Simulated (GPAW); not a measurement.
# H2 in line between two Na chains: converging a transmission

Wanted: a convergence study of zero-bias transport through H2 in line between two Na chains, with run times.

Calculated with GPAW 26.7.0; GPAW LCAO, PAW setups; Landauer transmission from Green's functions with principal layers (ASE), zero bias.

Most raw output is cut from this account.

### 1. The starting structure

The cell holds 14 atoms: 12 Na and 2 H. Its edges and angles: a = 9.000 Å, b = 9.000 Å, c = 40.741 Å, α = 90.0°, β = 90.0°, γ = 90.0°. Regions: left lead, 6 atoms (6 Na); channel, 2 atoms (2 H); right lead, 6 atoms (6 Na). Vacuum lies along a and b. The structure is stacked along c, and the current runs across the ab planes.

As a file:

```cif
data_structure
_symmetry_space_group_name_H-M 'P 1'
_symmetry_Int_Tables_number 1
_cell_length_a 9.0000
_cell_length_b 9.0000
_cell_length_c 40.7414
_cell_angle_alpha 90.000
_cell_angle_beta 90.000
_cell_angle_gamma 90.000
_cell_volume 3300.05
loop_
_atom_site_label
_atom_site_type_symbol
_atom_site_fract_x
_atom_site_fract_y
_atom_site_fract_z
_atom_site_occupancy
Na1 Na 0.50000 0.50000 0.04050 1
Na2 Na 0.50000 0.50000 0.12150 1
Na3 Na 0.50000 0.50000 0.20250 1
Na4 Na 0.50000 0.50000 0.28350 1
Na5 Na 0.50000 0.50000 0.36449 1
Na6 Na 0.50000 0.50000 0.44549 1
H7 H 0.50000 0.50000 0.48957 1
H8 H 0.50000 0.50000 0.51043 1
Na9 Na 0.50000 0.50000 0.55451 1
Na10 Na 0.50000 0.50000 0.63551 1
Na11 Na 0.50000 0.50000 0.71650 1
Na12 Na 0.50000 0.50000 0.79750 1
Na13 Na 0.50000 0.50000 0.87850 1
Na14 Na 0.50000 0.50000 0.95950 1
```

### 2. The reference run

All settings start at ordinary values; they are then varied in turn, with meshes following the cell where its length changes.

run.py reads:

```python
import json
import numpy as np
from ase import Atoms
from ase.transport.calculators import TransportCalculator
from gpaw import GPAW, FermiDirac
from gpaw.lcao.tools import get_lcao_hamiltonian
from scipy.linalg import eigh

# The junction with lead layers at both ends, along the third cell vector
device = Atoms(
    ['Na', 'Na', 'Na', 'Na', 'Na', 'Na', 'H', 'H', 'Na', 'Na', 'Na', 'Na', 'Na', 'Na'],
    positions=[
        [4.50000, 4.50000, 1.65000],
        [4.50000, 4.50000, 4.95000],
        [4.50000, 4.50000, 8.25000],
        [4.50000, 4.50000, 11.55000],
        [4.50000, 4.50000, 14.85000],
        [4.50000, 4.50000, 18.15000],
        [4.50000, 4.50000, 19.94570],
        [4.50000, 4.50000, 20.79570],
        [4.50000, 4.50000, 22.59140],
        [4.50000, 4.50000, 25.89140],
        [4.50000, 4.50000, 29.19140],
        [4.50000, 4.50000, 32.49140],
        [4.50000, 4.50000, 35.79140],
        [4.50000, 4.50000, 39.09140]],
    cell=[[9.0, 0.0, 0.0], [0.0, 9.0, 0.0], [0.0, 0.0, 40.7414]],
    pbc=True)

# One principal layer of the lead: the first 4 atoms of the device
lead = Atoms(
    ['Na', 'Na', 'Na', 'Na'],
    positions=[
        [4.50000, 4.50000, 1.65000],
        [4.50000, 4.50000, 4.95000],
        [4.50000, 4.50000, 8.25000],
        [4.50000, 4.50000, 11.55000]],
    cell=[[9.0, 0.0, 0.0], [0.0, 9.0, 0.0], [0.0, 0.0, 13.2]],
    pbc=True)

settings = dict(mode='lcao', basis='dzp', xc='LDA', h=0.2,
                occupations=FermiDirac(0.1), maxiter=250,
                mixer=dict(beta=0.1, nmaxold=8, weight=100.0),
                convergence=dict(density=0.0001))
energies = np.arange(-2, 2 + 1e-9, 0.05)
eta = 0.0001
n1, n2 = 1, 1
# k and -k transmit alike, so half of the mesh across the current serves
mesh = [(i, j) for i in range(n1) for j in range(n2) if (i, j) <= (-i % n1, -j % n2)]
weights = np.array([1 if (i, j) == (-i % n1, -j % n2) else 2 for i, j in mesh]) / (n1 * n2)

# [... helper functions left out ...]
fermi_lead = ground_state(lead, (1, 1, 9), 'lead.txt')
fermi_device = ground_state(device, (1, 1, 2), 'device.txt')
# [... loop over the mesh left out, but for ...]
        # Shift the lead onto the potential of the device's first layer
        shift = ((H[:, 0, 0] - H0[:, 0, 0]) / S0[0, 0]).real.mean()
# [...]
kT = 8.617333e-5 * 77
bias = [0.1, 0.2, 0.5, 1.0, 1.5, 2.0]
# [... integrals and printing left out ...]
```

Run with:

```sh
OMP_NUM_THREADS=1 OPENBLAS_NUM_THREADS=1 python run.py
```

Elapsed: 67 s, on 1 thread of Arm Neoverse V1, shared host; peak memory 1.4 GiB.

Numbers from this step:

* conductance: 0.6859 G₀
* largest coupling past the next principal layer: 2.46e-11 eV
* largest misfit of the first principal layer: 0.02217 eV
* shift that aligns the lead: 0.001754 eV
* basis functions of the junction: 214
* basis functions of a principal layer: 68
* transmission at the Fermi level (one spin): 0.6863

One spin. The transmission, zone mean by energy, zero at the Fermi level:

energy (eV), transmission, zone mean and a bar:
```
    -2.00       0.00 
    -1.90       0.00 
    -1.80       0.00 
    -1.70       0.00 
    -1.55       0.00 
    -1.45       0.00 
    -1.35       0.00 
    -1.25       0.00 
    -1.15       0.00 
    -1.05       0.00 
    -0.90       0.00 
    -0.80       0.71 ########
    -0.70       0.61 #######
    -0.60       0.62 #######
    -0.50       0.62 #######
    -0.40       0.64 #######
    -0.25       0.68 #######
    -0.15       0.69 ########
    -0.05       0.69 ########
     0.00       0.69 #######
     0.05       0.67 #######
     0.15       0.64 #######
     0.25       0.61 #######
     0.40       0.57 ######
     0.50       0.56 ######
     0.60       0.56 ######
     0.70       0.56 ######
     0.80       0.57 ######
     0.90       0.57 ######
     1.05       0.58 ######
     1.15       0.58 ######
     1.25       0.59 ######
     1.35       0.60 ######
     1.45       0.61 #######
     1.55       0.63 #######
     1.70       0.66 #######
     1.80       0.68 #######
     1.90       2.63 ############################
     2.00       2.77 ##############################
```

Not self-consistent under bias; the bias window is split evenly. The current through one cell, from the zero-bias transmission by bias:

```
bias (V)  current through one cell, from the zero-bias transmission (μA)
   0.100                                                            5.31
   0.200                                                            10.6
   0.500                                                            25.9
   1.000                                                            49.6
   1.500                                                            72.4
   2.000                                                            86.3
```

Couplings past the next layer reach 2.5e-11 eV, small enough to drop; the matrix elements of the cell's first layer differ from the bulk lead's by up to 0.022 eV. That layer keeps its own values in the calculation, and only beyond it is the lead taken as perfect. The Fermi levels of lead and junction count from different zeros of potential, one for each periodic cell; with both set to zero, the small remaining shift is what aligns them. By hand: G = 0.6859 × 77.48 μS = 53.1 μS, a resistance of 18.8 kΩ; at 0.1 V a linear junction would pass 5.31 μA, and the integral over the bias window gives 5.31 μA.

### 3. Varying the density threshold: conv = 0.1

The Hamiltonian is taken from the last density. The density threshold is one of the tests that end the cycle; the energy must settle too, so a loose value may not be the test that decides.

run.py, as its differences from that of step 2:

```diff
@@ -43,3 +43,3 @@
                 mixer=dict(beta=0.1, nmaxold=8, weight=100.0),
-                convergence=dict(density=0.0001))
+                convergence=dict(density=0.1))
 energies = np.arange(-2, 2 + 1e-9, 0.05)
```

It took 48 s on 1 thread; peak memory 1.4 GiB.

Numbers from this step:

```
conductance                                 : 0.6953 G₀
largest misfit of the first principal layer : 0.02494 eV
shift that aligns the lead                  : 0.003326 eV
transmission at the Fermi level (one spin)  : 0.6957
```

One spin. The transmission, zone mean by energy, zero at the Fermi level:

energy (eV), transmission, zone mean and a bar:
```
    -2.00       0.00 
    -1.90       0.00 
    -1.80       0.00 
    -1.70       0.00 
    -1.55       0.00 
    -1.45       0.00 
    -1.35       0.00 
    -1.25       0.00 
    -1.15       0.00 
    -1.05       0.00 
    -0.90       0.00 
    -0.80       0.68 #######
    -0.70       0.56 ######
    -0.60       0.60 ######
    -0.50       0.62 #######
    -0.40       0.64 #######
    -0.25       0.69 #######
    -0.15       0.71 ########
    -0.05       0.70 ########
     0.00       0.70 ########
     0.05       0.68 #######
     0.15       0.65 #######
     0.25       0.61 #######
     0.40       0.58 ######
     0.50       0.56 ######
     0.60       0.56 ######
     0.70       0.56 ######
     0.80       0.56 ######
     0.90       0.57 ######
     1.05       0.57 ######
     1.15       0.58 ######
     1.25       0.59 ######
     1.35       0.59 ######
     1.45       0.61 #######
     1.55       0.62 #######
     1.70       0.65 #######
     1.80       0.68 #######
     1.90       2.64 #############################
     2.00       2.77 ##############################
```

Not self-consistent under bias; the bias window is split evenly. The current through one cell, from the zero-bias transmission by bias:

```
bias (V)  current through one cell, from the zero-bias transmission (μA)
   0.100                                                            5.38
   0.200                                                            10.7
   0.500                                                            26.3
   1.000                                                            50.2
   1.500                                                            72.5
   2.000                                                            86.1
```

The conductance, 0.695 G₀, lies 1.4 % above that of the base run.

### 4. Varying the density threshold: conv = 0.01

run.py, as its differences from that of step 3:

```diff
@@ -43,3 +43,3 @@
                 mixer=dict(beta=0.1, nmaxold=8, weight=100.0),
-                convergence=dict(density=0.1))
+                convergence=dict(density=0.01))
 energies = np.arange(-2, 2 + 1e-9, 0.05)
```

It took 48 s on 1 thread; peak memory 1.4 GiB.

One spin. The transmission, zone mean by energy, zero at the Fermi level:

```
energy (eV)  transmission, zone mean
     -2.000                  3.1e-10
     -1.800                  3.0e-10
     -1.600                  2.9e-10
     -1.400                  2.8e-10
     -1.200                  2.7e-10
     -1.000                  1.8e-10
     -0.800                    0.676
     -0.600                    0.596
     -0.400                    0.642
     -0.200                    0.700
      0.000                    0.696
      0.200                    0.631
      0.400                    0.577
      0.600                    0.560
      0.800                    0.564
      1.000                    0.572
      1.200                    0.583
      1.400                    0.600
      1.600                    0.629
      1.800                    0.678
      2.000                     2.77
```

Not self-consistent under bias; the bias window is split evenly. Table of current through one cell, from the zero-bias transmission by bias:

```
bias (V)  current through one cell, from the zero-bias transmission (μA)
   0.100                                                            5.38
   0.200                                                            10.7
   0.500                                                            26.3
   1.000                                                            50.2
   1.500                                                            72.5
   2.000                                                            86.1
```

The conductance, 0.695 G₀, lies 1.4 % above that of the base run.

### 5. Density threshold: conv = 0.001

run.py, as its differences from that of step 4:

```diff
@@ -43,3 +43,3 @@
                 mixer=dict(beta=0.1, nmaxold=8, weight=100.0),
-                convergence=dict(density=0.01))
+                convergence=dict(density=0.001))
 energies = np.arange(-2, 2 + 1e-9, 0.05)
```

Run time: 58 s. Hardware: 1 thread; peak memory 1.4 GiB.

The conductance equals that of the base run to 0.2 %.

### 6. Varying the density threshold: conv = 1e-06

run.py, as its differences from that of step 5:

```diff
@@ -43,3 +43,3 @@
                 mixer=dict(beta=0.1, nmaxold=8, weight=100.0),
-                convergence=dict(density=0.001))
+                convergence=dict(density=1e-06))
 energies = np.arange(-2, 2 + 1e-9, 0.05)
```

It took 88 s on 1 thread; peak memory 1.4 GiB.

The conductance equals that of the base run to 0.2 %.

### 7. Convergence in the density threshold

The runs and the base run on one axis.

This step: convergence of the conductance (GPAW 26.7.0).

Table of conductance by log10 of the density threshold:

```
log10 of the density threshold  conductance (G₀)
                         -6.00             0.686
                         -4.00             0.686
                         -3.00             0.687
                         -2.00             0.695
                         -1.00             0.695
```

### 8. Periods in a principal layer

A principal layer must be long enough that orbitals couple only to the neighbouring layers.

This step: GPAW LCAO, PAW setups; Landauer transmission from Green's functions with principal layers (ASE), zero bias (GPAW 26.7.0).

run.py, as its differences from that of step 6:

```diff
@@ -29,11 +29,9 @@
 
-# One principal layer of the lead: the first 4 atoms of the device
+# One principal layer of the lead: the first 2 atoms of the device
 lead = Atoms(
-    ['Na', 'Na', 'Na', 'Na'],
+    ['Na', 'Na'],
     positions=[
         [4.50000, 4.50000, 1.65000],
-        [4.50000, 4.50000, 4.95000],
-        [4.50000, 4.50000, 8.25000],
-        [4.50000, 4.50000, 11.55000]],
-    cell=[[9.0, 0.0, 0.0], [0.0, 9.0, 0.0], [0.0, 0.0, 13.2]],
+        [4.50000, 4.50000, 4.95000]],
+    cell=[[9.0, 0.0, 0.0], [0.0, 9.0, 0.0], [0.0, 0.0, 6.6]],
     pbc=True)
@@ -43,3 +41,3 @@
                 mixer=dict(beta=0.1, nmaxold=8, weight=100.0),
-                convergence=dict(density=1e-06))
+                convergence=dict(density=0.0001))
 energies = np.arange(-2, 2 + 1e-9, 0.05)
@@ -52,3 +50,3 @@
 # [... helper functions left out ...]
-fermi_lead = ground_state(lead, (1, 1, 9), 'lead.txt')
+fermi_lead = ground_state(lead, (1, 1, 17), 'lead.txt')
 fermi_device = ground_state(device, (1, 1, 2), 'device.txt')
```

Run time: 61 s. Hardware: 1 thread; peak memory 1.4 GiB.

The run ended with an error.

The program's message: “LinAlgError: The leading minor of order 33 of B is not positive definite. The factorization of B could not be completed and no eigenvalues or eigenvectors were computed.”

### 9. Periods in a principal layer

run.py, as its differences from that of step 8:

```diff
@@ -29,9 +29,10 @@
 
-# One principal layer of the lead: the first 2 atoms of the device
+# One principal layer of the lead: the first 3 atoms of the device
 lead = Atoms(
-    ['Na', 'Na'],
+    ['Na', 'Na', 'Na'],
     positions=[
         [4.50000, 4.50000, 1.65000],
-        [4.50000, 4.50000, 4.95000]],
-    cell=[[9.0, 0.0, 0.0], [0.0, 9.0, 0.0], [0.0, 0.0, 6.6]],
+        [4.50000, 4.50000, 4.95000],
+        [4.50000, 4.50000, 8.25000]],
+    cell=[[9.0, 0.0, 0.0], [0.0, 9.0, 0.0], [0.0, 0.0, 9.9]],
     pbc=True)
@@ -50,3 +51,3 @@
 # [... helper functions left out ...]
-fermi_lead = ground_state(lead, (1, 1, 17), 'lead.txt')
+fermi_lead = ground_state(lead, (1, 1, 12), 'lead.txt')
 fermi_device = ground_state(device, (1, 1, 2), 'device.txt')
```

Wall time 64 s (1 thread); peak memory 1.4 GiB.

Numbers from this step:

```
conductance                                    : 0.6844 G₀
largest coupling past the next principal layer : 0.002203 eV
largest misfit of the first principal layer    : 0.01209 eV
shift that aligns the lead                     : 0.001754 eV
basis functions of a principal layer           : 51
transmission at the Fermi level (one spin)     : 0.6848
```

One spin. Table of transmission, zone mean by energy, zero at the Fermi level:

energy (eV), transmission, zone mean and a bar:
```
    -2.00       0.00 
    -1.85       0.00 
    -1.70       0.00 
    -1.60       0.00 
    -1.45       0.00 
    -1.30       0.00 
    -1.15       0.00 
    -1.05       0.00 
    -0.90       0.00 
    -0.75       0.60 #######
    -0.60       0.61 #######
    -0.50       0.61 #######
    -0.35       0.65 #######
    -0.20       0.68 #######
    -0.05       0.69 #######
     0.00       0.68 #######
     0.05       0.67 #######
     0.20       0.62 #######
     0.35       0.58 ######
     0.50       0.56 ######
     0.60       0.56 ######
     0.75       0.56 ######
     0.90       0.57 ######
     1.05       0.58 ######
     1.15       0.58 ######
     1.30       0.60 ######
     1.45       0.61 #######
     1.60       0.64 #######
     1.70       0.66 #######
     1.85       2.40 ##########################
     2.00       2.77 ##############################
```

Not self-consistent under bias; the bias window is split evenly. Table of current through one cell, from the zero-bias transmission by bias:

```
bias (V)  current through one cell, from the zero-bias transmission (μA)
   0.100                                                            5.30
   0.200                                                            10.6
   0.500                                                            25.9
   1.000                                                            49.6
   1.500                                                            72.2
   2.000                                                            86.0
```

The conductance, 0.684 G₀, lies 0.2 % below that of the base run. Couplings past the next layer reach 0.0022 eV, small for the conductance, though enough to leave ripples in T(E); the matrix elements of the cell's first layer differ from the bulk lead's by up to 0.012 eV. That layer keeps its own values in the calculation, and only beyond it is the lead taken as perfect.

### 10. Varying the periods in a principal layer

run.py, as its differences from that of step 9:

```diff
@@ -29,5 +29,5 @@
 
-# One principal layer of the lead: the first 3 atoms of the device
+# One principal layer of the lead: the first 5 atoms of the device
 lead = Atoms(
-    ['Na', 'Na', 'Na'],
+    ['Na', 'Na', 'Na', 'Na', 'Na'],
     positions=[
@@ -35,4 +35,6 @@
         [4.50000, 4.50000, 4.95000],
-        [4.50000, 4.50000, 8.25000]],
-    cell=[[9.0, 0.0, 0.0], [0.0, 9.0, 0.0], [0.0, 0.0, 9.9]],
+        [4.50000, 4.50000, 8.25000],
+        [4.50000, 4.50000, 11.55000],
+        [4.50000, 4.50000, 14.85000]],
+    cell=[[9.0, 0.0, 0.0], [0.0, 9.0, 0.0], [0.0, 0.0, 16.5]],
     pbc=True)
@@ -51,3 +53,3 @@
 # [... helper functions left out ...]
-fermi_lead = ground_state(lead, (1, 1, 12), 'lead.txt')
+fermi_lead = ground_state(lead, (1, 1, 7), 'lead.txt')
 fermi_device = ground_state(device, (1, 1, 2), 'device.txt')
```

Elapsed: 71 s, on 1 thread; peak memory 1.5 GiB.

One spin. Transmission, zone mean against energy, zero at the Fermi level:

energy (eV), transmission, zone mean and a bar:
```
    -2.00       0.00 
    -1.85       0.00 
    -1.70       0.00 
    -1.60       0.00 
    -1.45       0.00 
    -1.30       0.00 
    -1.15       0.00 
    -1.05       0.00 
    -0.90       0.00 
    -0.75       0.61 #######
    -0.60       0.62 #######
    -0.50       0.62 #######
    -0.35       0.65 #######
    -0.20       0.69 #######
    -0.05       0.69 ########
     0.00       0.69 #######
     0.05       0.67 #######
     0.20       0.62 #######
     0.35       0.58 ######
     0.50       0.56 ######
     0.60       0.56 ######
     0.75       0.56 ######
     0.90       0.57 ######
     1.05       0.58 ######
     1.15       0.58 ######
     1.30       0.60 ######
     1.45       0.61 #######
     1.60       0.63 #######
     1.70       0.66 #######
     1.85       2.40 ##########################
     2.00       2.77 ##############################
```

The conductance equals that of the base run to 0.2 %. Couplings past the next layer reach 2.4e-15 eV, small enough to drop; the matrix elements of the cell's first layer differ from the bulk lead's by up to 0.10 eV. That layer keeps its own values in the calculation, and only beyond it is the lead taken as perfect.

### 11. Convergence in the periods in a principal layer

This step: convergence of the conductance (GPAW 26.7.0).

Conductance against periods in a principal layer:

```
periods in a principal layer  conductance (G₀)
                       3.000             0.684
                       4.000             0.686
                       5.000             0.686
```

(Continued in part 2 of 2.)

[Logs are printed without paths, hosts, clocks, repeated set-up lines and the standing remarks that a program may print on its own settings, such as how far it seeks lower states.]

[Hosts, paths, dates, database ids (printed as entryN), source tags and the programs' standing remarks are cut or masked in the printed files.]
